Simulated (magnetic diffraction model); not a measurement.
# Which magnetic order? CaYb

Space group Pmma (no. 51), a = 5.8300 Å, b = 4.0560 Å, c = 6.2090 Å.

| site | atom | x | y | z |
| --- | --- | --- | --- | --- |
| 2e | Yb | 1/4 | 0 | 0.2106 |
| 2f | Ca | 3/4 | 1/2 | 0.3042 |

The compound is invented for this exercise: a known structure type with other elements, its cell scaled to their sizes and not relaxed.

Only Yb is taken to order (form factors of Yb3+); orders and moment sizes are assumed, and not adapted to the symmetry. Radiation: neutrons of λ = 2.36 Å, 8° to 80°; isotropic B of 0.25 Å² (Yb) and 0.48 Å² (Ca). Simulated constant-wavelength pattern: nuclear and magnetic terms add, the magnetic one as |2.695 fm × Σ f S⊥ exp(2πi Q·r) exp(−B s²)|², summed over all Q at one angle with the factor 1/(sin²θ cos θ). For collinear order S is the moment m, which repeats by lattice and centring translations R with the sign exp(−2πi k·R). Free-ion form factors, Sears's scattering lengths of 1992, no absorption; a label names one of the reflections at its angle. The strongest nuclear line in the range is 100, and lines under 0.2 are left out.

Above the ordering temperature:

| 2θ (°) | index | I |
| --- | --- | --- |
| 21.91 | (0 0 1) | 0.8 |
| 32.24 | (1 0 1) | 21.7 |
| 33.83 | (0 1 0) | 10.2 |
| 40.67 | (0 1 1) | 5.2 |
| 44.68 | (0 0 2) | 21.8 |
| 47.42 | (1 1 1) | 100.0 |
| 47.76 | (2 0 0) | 26.7 |
| 51.01 | (1 0 2) | 12.8 |
| 53.13 | (2 0 1) | 0.3 |
| 57.20 | (0 1 2) | 7.2 |
| 59.80 | (2 1 0) | 7.6 |
| 62.62 | (1 1 2) | 2.1 |
| 64.48 | (2 1 1) | 4.8 |
| 67.46 | (2 0 2) | 22.3 |
| 69.52 | (0 0 3) | 1.0 |
| 71.16 | (0 2 0) | 14.2 |
| 74.46 | (1 0 3) | 4.2 |
| 75.48 | (0 2 1) | 0.2 |
| 77.64 | (2 1 2) | 9.4 |
| 79.03 | (3 0 1) | 5.1 |
| 79.59 | (0 1 3) | 13.0 |

Below it (cell unchanged):

```csv
2θ (°),I
21.91,0.8
27.69,9.7
28.87,9.9
32.24,21.7
33.83,10.2
36.53,0.9
40.67,5.2
44.68,21.8
47.42,100.0
47.76,26.7
48.03,1.0
51.01,12.8
53.13,0.3
54.07,5.7
56.10,6.5
56.85,0.6
57.20,7.2
57.51,0.6
59.80,7.6
62.62,2.1
64.48,4.8
67.46,22.3
69.52,1.0
70.06,1.0
70.72,0.2
71.16,14.2
72.09,1.2
74.46,4.2
75.48,0.2
75.63,1.6
76.96,1.8
77.27,1.9
77.34,1.9
77.64,9.4
79.03,5.1
79.59,13.0
```

**Question.** Find the propagation vector, then choose among these models:
A. collinear moments along [010], 2.2 μB on Yb; signs + at (1/4, 0, 0.2106), − at (3/4, 0, 0.7894)
B. collinear moments along [111], 2.2 μB on Yb; signs + at (1/4, 0, 0.2106), + at (3/4, 0, 0.7894)
C. collinear moments along [111], 2.2 μB on Yb; signs + at (1/4, 0, 0.2106), − at (3/4, 0, 0.7894)
D. collinear moments along [010], 2.2 μB on Yb; signs + at (1/4, 0, 0.2106), + at (3/4, 0, 0.7894)

The new lines index as (0 1/2 1) at 27.69°, (1 1/2 0) at 28.87°, (1 1/2 1) at 36.53° and (0 1/2 2) at 48.03°, that is as H ± k with k = (0 1/2 0). Half indices mean that the moments reverse under translations with k·R a half-integer, and the magnetic cell has twice the primitive volume.

Magnetic intensity, observed (below minus above) and for each model:

| 2θ (°) | index | observed | A | B | C | D |
| --- | --- | --- | --- | --- | --- | --- |
| 16.73 | (0 1/2 0) | <0.2 | <0.2 | 18.5 | <0.2 | <0.2 |
| 27.69 | (0 1/2 1) | 9.7 | 9.7 | 0.6 | 10.1 | 0.6 |
| 28.87 | (1 1/2 0) | 9.9 | 9.9 | <0.2 | 10.3 | <0.2 |
| 36.53 | (1 1/2 1) | 0.9 | 0.9 | 11.1 | 0.7 | 13.6 |
| 50.95 | (2 1/2 0) | <0.2 | <0.2 | 3.0 | <0.2 | 4.1 |
| 54.07 | (1 1/2 2) | 5.7 | 5.7 | 1.1 | 3.8 | 1.7 |
| 56.10 | (2 1/2 1) | 6.5 | 6.5 | 0.3 | 4.5 | 0.4 |
| 62.29 | (1 3/2 1) | <0.2 | <0.2 | 4.3 | 0.3 | 1.7 |

Model A matches.

The absence at (0 1/2 0) is telling: the sublattices cancel there.

The structure used: k = (0 1/2 0), collinear moments along [010], 2.2 μB on Yb; signs + at (1/4, 0, 0.2106), − at (3/4, 0, 0.7894).

[Logs are printed without paths, hosts, clocks, repeated set-up lines and the standing remarks that a program may print on its own settings, such as how far it seeks lower states.]
